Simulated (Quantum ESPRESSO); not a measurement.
**Sr3Ru2O7: parallel and opposed starts**

Wanted: the moments of Sr3Ru2O7 and the energy of each order that was tried.

Main program and level: Quantum ESPRESSO 7.5; LDA with U = 2 eV on Ru d (ortho-atomic projectors); plane waves with GBRV 1.5 LDA potentials, no spin-orbit coupling.

**1. Set-up**

Symmetry: I4/mmm, No. 139, tetragonal system. The conventional cell has a = 3.890 Å, b = 3.890 Å, c = 20.552 Å, α = 90.00°, β = 90.00°, γ = 90.00°. Nearest to Sr lie 12 O at 2.75 to 2.77 Å. Nearest to Sr lie 9 O at 2.45 to 2.76 Å. Ru has 6 O at 1.95 to 2.01 Å nearest. Nearest to O lie 2 Ru at 2.00 Å and 4 Sr at 2.75 Å. Nearest to O lie 1 Ru at 2.01 Å and 5 Sr at 2.45 to 2.76 Å. Nearest to O lie 2 Ru at 1.95 Å and 4 Sr at 2.68 to 2.77 Å. Farther neighbours and most contacts between anions are not listed.

The cell comes from the Crystallography Open Database.

**2. Run 1, typed as ferro ++**

The signs are those of the starting moments on the seeded atoms, the atoms that are given a moment.

pw.in

```
&CONTROL
  calculation = 'scf'
  prefix = 'pwscf'
  outdir = './tmp'
  pseudo_dir = './pseudo'
  disk_io = 'nowf'
/
&SYSTEM
  ibrav = 0
  celldm(1) = 8
  nat = 12
  ntyp = 3
  ecutwfc = 40
  ecutrho = 280
  nbnd = 70
  occupations = 'smearing'
  smearing = 'fd'
  degauss = 0.00367493
  nspin = 2
  starting_magnetization(1) = 0
  starting_magnetization(2) = 0.125
  starting_magnetization(3) = 0
/
&ELECTRONS
  conv_thr = 2.4d-08
  electron_maxstep = 150
  mixing_beta = 0.3
/
ATOMIC_SPECIES
Sr     87.6200 sr_lda_v1.uspp.F.UPF
Ru    101.0700 ru_lda_v1.2.uspp.F.UPF
O      15.9990 o_lda_v1.2.uspp.F.UPF
CELL_PARAMETERS alat
  -0.4594750964145    0.4594750964145    2.4273520260030
   0.4594750964145   -0.4594750964145    2.4273520260030
   0.4594750964145    0.4594750964145   -2.4273520260030
ATOMIC_POSITIONS crystal
Sr      0.5000000000    0.5000000000    0.0000000000
Sr      0.3144000000    0.3144000000    0.0000000000
Sr      0.6856000000    0.6856000000    0.0000000000
Ru      0.0972000000    0.0972000000    0.0000000000
Ru      0.9028000000    0.9028000000    0.0000000000
O       0.0000000000    0.0000000000    0.0000000000
O       0.1952000000    0.1952000000    0.0000000000
O       0.8048000000    0.8048000000    0.0000000000
O       0.5961000000    0.0961000000    0.5000000000
O       0.0961000000    0.5961000000    0.5000000000
O       0.4039000000    0.9039000000    0.5000000000
O       0.9039000000    0.4039000000    0.5000000000
K_POINTS automatic
8 8 8 0 0 0
HUBBARD {ortho-atomic}
U Ru-4d 2.0000
```

Command:

```console
> OMP_NUM_THREADS=1 mpirun -n 4 pw.x -nk 4 -in pw.in > pw.out
```

The log of the run:

```text
Program PWSCF v.7.5 starts

     Message from routine setup:
     using ibrav=0 with symmetry is DISCOURAGED, use correct ibrav instead

     K-points division:     npool     =       4
     Subspace diagonalization in iterative solution of the eigenvalue problem:

     G-vector sticks info
     --------------------
     sticks:   dense  smooth     PW     G-vecs:    dense   smooth      PW
     Sum        4497    2567    915                83095    35859    7599

     Using Slab Decomposition

     bravais-lattice index     =            0
     lattice parameter (alat)  =       8.0000  a.u.
     unit-cell volume          =    1049.5102 (a.u.)^3
     number of atoms/cell      =           12
     number of atomic types    =            3
     number of electrons       =       104.00
     number of Kohn-Sham states=           70
     kinetic-energy cutoff     =      40.0000  Ry
     charge density cutoff     =     280.0000  Ry
     scf convergence threshold =      2.4E-08
     mixing beta               =       0.3000
     number of iterations used =            8  plain     mixing
     Exchange-correlation= SLA  PZ   NOGX NOGC
                           (   1   1   0   0   0   0   0)
     Hubbard projectors: ortho-atomic
     Hubbard parameters of DFT+U (Dudarev formulation) in eV:
     U(Ru-4d) =  2.0000

     Internal variables: lda_plus_u =T, lda_plus_u_kind = 0

     Internal variables: orbital_resolved =F, hub_pot_fix =F, apply_U = F

     celldm(1)=   8.000000  celldm(2)=   0.000000  celldm(3)=   0.000000
     celldm(4)=   0.000000  celldm(5)=   0.000000  celldm(6)=   0.000000

     crystal axes: (cart. coord. in units of alat)
               a(1) = (  -0.459475   0.459475   2.427352 )
               a(2) = (   0.459475  -0.459475   2.427352 )
               a(3) = (   0.459475   0.459475  -2.427352 )

     reciprocal axes: (cart. coord. in units 2 pi/alat)
               b(1) = (  0.000000  1.088198  0.205986 )
               b(2) = (  1.088198  0.000000  0.205986 )
               b(3) = (  1.088198  1.088198  0.000000 )

     PseudoPot. # 1 for Sr read from file:
     sr_lda_v1.uspp.F.UPF
     Pseudo is Ultrasoft + core correction, Zval = 10.0
     Generated by new atomic code, or converted to UPF format
     Using radial grid of  883 points,  6 beta functions with:
                l(1) =   0
                l(2) =   0
                l(3) =   1
                l(4) =   1
                l(5) =   2
                l(6) =   2
     Q(r) pseudized with  6 coefficients,  rinner =    1.400   1.400   1.400
                                                       1.400   1.400

     PseudoPot. # 2 for Ru read from file:
     ru_lda_v1.2.uspp.F.UPF
     Pseudo is Ultrasoft + core correction, Zval = 16.0
     Generated by new atomic code, or converted to UPF format
     Using radial grid of  967 points,  6 beta functions with:
                l(1) =   0
                l(2) =   0
                l(3) =   1
                l(4) =   1
                l(5) =   2
                l(6) =   2
     Q(r) pseudized with  8 coefficients,  rinner =    1.300   1.300   1.300
                                                       1.300   1.300

     PseudoPot. # 3 for O  read from file:
     o_lda_v1.2.uspp.F.UPF
     Pseudo is Ultrasoft + core correction, Zval =  6.0
     Generated by new atomic code, or converted to UPF format
     Using radial grid of  737 points,  5 beta functions with:
                l(1) =   0
                l(2) =   0
                l(3) =   1
                l(4) =   1
                l(5) =   2
     Q(r) pseudized with  8 coefficients,  rinner =    0.900   0.900   0.900
                                                       0.900   0.900

     atomic species   valence    mass     pseudopotential
     Sr               10.00    87.62000     Sr( 1.00)
     Ru               16.00   101.07000     Ru( 1.00)
     O                 6.00    15.99900     O ( 1.00)

     Starting magnetic structure
     atomic species   magnetization
     Sr              0.000
     Ru              0.125
     O               0.000

     16 Sym. Ops., with inversion, found

   Cartesian axes

     site n.     atom                  positions (alat units)
         1        Sr     tau(   1) = (   0.0000000   0.0000000   2.4273520  )
         2        Sr     tau(   2) = (  -0.0000000  -0.0000000   1.5263190  )
         3        Sr     tau(   3) = (   0.0000000   0.0000000   3.3283851  )
         4        Ru     tau(   4) = (   0.0000000   0.0000000   0.4718772  )
         5        Ru     tau(   5) = (   0.0000000   0.0000000   4.3828268  )
         6        O      tau(   6) = (   0.0000000   0.0000000   0.0000000  )
         7        O      tau(   7) = (  -0.0000000  -0.0000000   0.9476382  )
         8        O      tau(   8) = (   0.0000000   0.0000000   3.9070658  )
         9        O      tau(   9) = (   0.0000000   0.4594751   0.4665371  )
        10        O      tau(  10) = (   0.4594751   0.0000000   0.4665371  )
        11        O      tau(  11) = (   0.4594751  -0.0000000   1.9608150  )
        12        O      tau(  12) = (  -0.0000000   0.4594751   1.9608150  )

     number of k points=    59  Fermi-Dirac smearing, width (Ry)=  0.0037
                       cart. coord. in units 2pi/alat
        k(    1) = (   0.0000000   0.0000000   0.0000000), wk =   0.0019531
        k(    2) = (   0.1360248   0.1360248   0.0000000), wk =   0.0078125
        k(    3) = (   0.2720496   0.2720496   0.0000000), wk =   0.0078125
        k(    4) = (   0.4080743   0.4080743   0.0000000), wk =   0.0078125
        k(    5) = (  -0.5440991  -0.5440991   0.0000000), wk =   0.0039062
        [... 54 further k-points ...]

     Dense  grid:    83095 G-vectors     FFT dimensions: ( 108, 108, 108)

     Smooth grid:    35859 G-vectors     FFT dimensions: (  81,  81,  81)

     Check: negative core charge=   -0.000003
     Generating pointlists ...
     new r_m :   0.2387 (alat units)  1.9096 (a.u.) for type    1
     new r_m :   0.1895 (alat units)  1.5164 (a.u.) for type    2
     new r_m :   0.1895 (alat units)  1.5164 (a.u.) for type    3

     Initial potential from superposition of free atoms

     starting charge     101.9188, renormalised to     104.0000

     negative rho (up, down):  1.744E-01 1.571E-01

     STARTING HUBBARD OCCUPATIONS:

     =================== HUBBARD OCCUPATIONS ===================
     ------------------------ ATOM    4 ------------------------
     Tr[ns(  4)] (up, down, total) =   5.00000  1.00000  6.00000
     Atomic magnetic moment for atom   4 =   4.00000
     [... lines left out ...]
     ------------------------ ATOM    5 ------------------------
     Tr[ns(  5)] (up, down, total) =   5.00000  1.00000  6.00000
     Atomic magnetic moment for atom   5 =   4.00000
     [... lines left out ...]
     Number of occupied Hubbard levels =   12.0000

     Atomic wfc used for Hubbard projectors are orthogonalized

     Starting wfcs are   93 randomized atomic wfcs

     Self-consistent Calculation

     iteration #  1     ecut=    40.00 Ry     beta= 0.30
     Davidson diagonalization with overlap
     ethr =  1.00E-02,  avg # of iterations =  2.1

     =================== HUBBARD OCCUPATIONS ===================
     ------------------------ ATOM    4 ------------------------
     Tr[ns(  4)] (up, down, total) =   3.64583  1.60124  5.24706
     Atomic magnetic moment for atom   4 =   2.04459
     [... lines left out ...]
     ------------------------ ATOM    5 ------------------------
     Tr[ns(  5)] (up, down, total) =   3.64583  1.60124  5.24706
     Atomic magnetic moment for atom   5 =   2.04459
     [... lines left out ...]
     Number of occupied Hubbard levels =   10.4941

     negative rho (up, down):  1.708E-01 1.619E-01

     total energy              =    -825.35041804 Ry
     estimated scf accuracy    <       3.96416154 Ry

     total magnetization       =     4.44 Bohr mag/cell
     absolute magnetization    =     4.64 Bohr mag/cell

     iteration #  2     ecut=    40.00 Ry     beta= 0.30
     Davidson diagonalization with overlap
     ethr =  3.81E-03,  avg # of iterations =  2.0

     negative rho (up, down):  1.694E-01 1.651E-01

     total energy              =    -826.05514478 Ry
     estimated scf accuracy    <       0.28925567 Ry

     total magnetization       =     4.06 Bohr mag/cell
     absolute magnetization    =     4.17 Bohr mag/cell

     iteration #  3     ecut=    40.00 Ry     beta= 0.30
     Davidson diagonalization with overlap
     ethr =  2.78E-04,  avg # of iterations =  7.5

     negative rho (up, down):  1.685E-01 1.693E-01

     total energy              =    -826.06393997 Ry
     estimated scf accuracy    <       0.08856336 Ry

     total magnetization       =     4.02 Bohr mag/cell
     absolute magnetization    =     4.11 Bohr mag/cell

     [... further iterations left out ...]

     iteration # 11     ecut=    40.00 Ry     beta= 0.30
     Davidson diagonalization with overlap
     ethr =  9.17E-09,  avg # of iterations =  1.5

     negative rho (up, down):  1.675E-01 1.755E-01

     total energy              =    -826.07131697 Ry
     estimated scf accuracy    <       0.00000084 Ry

     total magnetization       =     3.97 Bohr mag/cell
     absolute magnetization    =     4.02 Bohr mag/cell

     iteration # 12     ecut=    40.00 Ry     beta= 0.30
     Davidson diagonalization with overlap
     ethr =  8.12E-10,  avg # of iterations =  2.1

     negative rho (up, down):  1.675E-01 1.755E-01

     total energy              =    -826.07131720 Ry
     estimated scf accuracy    <       0.00000013 Ry

     total magnetization       =     3.97 Bohr mag/cell
     absolute magnetization    =     4.02 Bohr mag/cell

     iteration # 13     ecut=    40.00 Ry     beta= 0.30
     Davidson diagonalization with overlap
     ethr =  1.22E-10,  avg # of iterations =  2.1

     negative rho (up, down):  1.675E-01 1.755E-01

     total energy              =    -826.07131724 Ry
     estimated scf accuracy    <       0.00000003 Ry

     total magnetization       =     3.97 Bohr mag/cell
     absolute magnetization    =     4.02 Bohr mag/cell

     iteration # 14     ecut=    40.00 Ry     beta= 0.30
     Davidson diagonalization with overlap
     ethr =  2.59E-11,  avg # of iterations =  2.2

     negative rho (up, down):  1.675E-01 1.755E-01

     Magnetic moment per site  (integrated on atomic sphere of radius R)
     atom   1 (R=0.239)  charge=  6.9895  magn=  0.0087
     atom   2 (R=0.239)  charge=  7.0081  magn=  0.0034
     atom   3 (R=0.239)  charge=  7.0081  magn=  0.0034
     atom   4 (R=0.190)  charge= 11.1317  magn=  1.0156
     atom   5 (R=0.190)  charge= 11.1317  magn=  1.0156
     atom   6 (R=0.190)  charge=  5.3308  magn=  0.1995
     atom   7 (R=0.190)  charge=  5.2731  magn=  0.0567
     atom   8 (R=0.190)  charge=  5.2731  magn=  0.0567
     atom   9 (R=0.190)  charge=  5.3782  magn=  0.1807
     atom  10 (R=0.190)  charge=  5.3782  magn=  0.1807
     atom  11 (R=0.190)  charge=  5.3782  magn=  0.1807
     atom  12 (R=0.190)  charge=  5.3782  magn=  0.1807

     End of self-consistent calculation

     =================== HUBBARD OCCUPATIONS ===================
     ------------------------ ATOM    4 ------------------------
     Tr[ns(  4)] (up, down, total) =   3.77475  2.43671  6.21147
     Atomic magnetic moment for atom   4 =   1.33804
     [... lines left out ...]
     ------------------------ ATOM    5 ------------------------
     Tr[ns(  5)] (up, down, total) =   3.77475  2.43671  6.21147
     Atomic magnetic moment for atom   5 =   1.33804
     [... lines left out ...]
     Number of occupied Hubbard levels =   12.4229

     Number of k-points >= 100: set verbosity='high' to print the bands.

     the Fermi energy is    11.7935 ev

!    total energy              =    -826.07131725 Ry
     estimated scf accuracy    <          1.7E-09 Ry
     smearing contrib. (-TS)   =      -0.00193612 Ry
     internal energy E=F+TS    =    -826.06938113 Ry

     The total energy is F=E-TS. E is the sum of the following terms:
     one-electron contribution =    -329.71464017 Ry
     hartree contribution      =     222.99627633 Ry
     xc contribution           =    -156.84937092 Ry
     ewald contribution        =    -562.75672709 Ry
     Hubbard energy            =       0.25508073 Ry

     total magnetization       =     3.97 Bohr mag/cell
     absolute magnetization    =     4.02 Bohr mag/cell

     convergence has been achieved in  14 iterations

=------------------------------------------------------------------------------=
   JOB DONE.
=------------------------------------------------------------------------------=
```

Elapsed: 21 min, on 4 MPI ranks of Intel Xeon Platinum 8375C at 2.90GHz (Ice Lake), shared host; peak memory 1.9 GiB; 83 min of CPU time.

Spin moment in the atom's sphere by atom:

```csv
atom,spin moment in the atom's sphere (μB)
Sr1,0.01
Sr2,0.00
Sr3,0.00
Ru4,1.02
Ru5,1.02
O6,0.20
O7,0.06
O8,0.06
O9,0.18
O10,0.18
O11,0.18
O12,0.18
```

This step gave:

| Quantity | Value |
| --- | --- |
| smearing term TS | 0.02634 eV |
| magnetization | 3.974 μB |
| absolute magnetization | 4.023 μB |
| final state | ferromagnetic |

(Continued in part 2 of 2.)

[Logs and program files are shortened in this print: banners, set-up blocks, solver, clock and traceback lines can be left out without a mark of their own.]

[Logs are printed without paths, hosts, clocks, repeated set-up lines and the standing remarks that a program may print on its own settings, such as how far it seeks lower states.]

[Hosts, paths, dates, database ids (printed as entryN), source tags and the programs' standing remarks are cut or masked in the printed files.]

[Where a cell is said to come from a database of computed structures, the database is the Materials Project.]
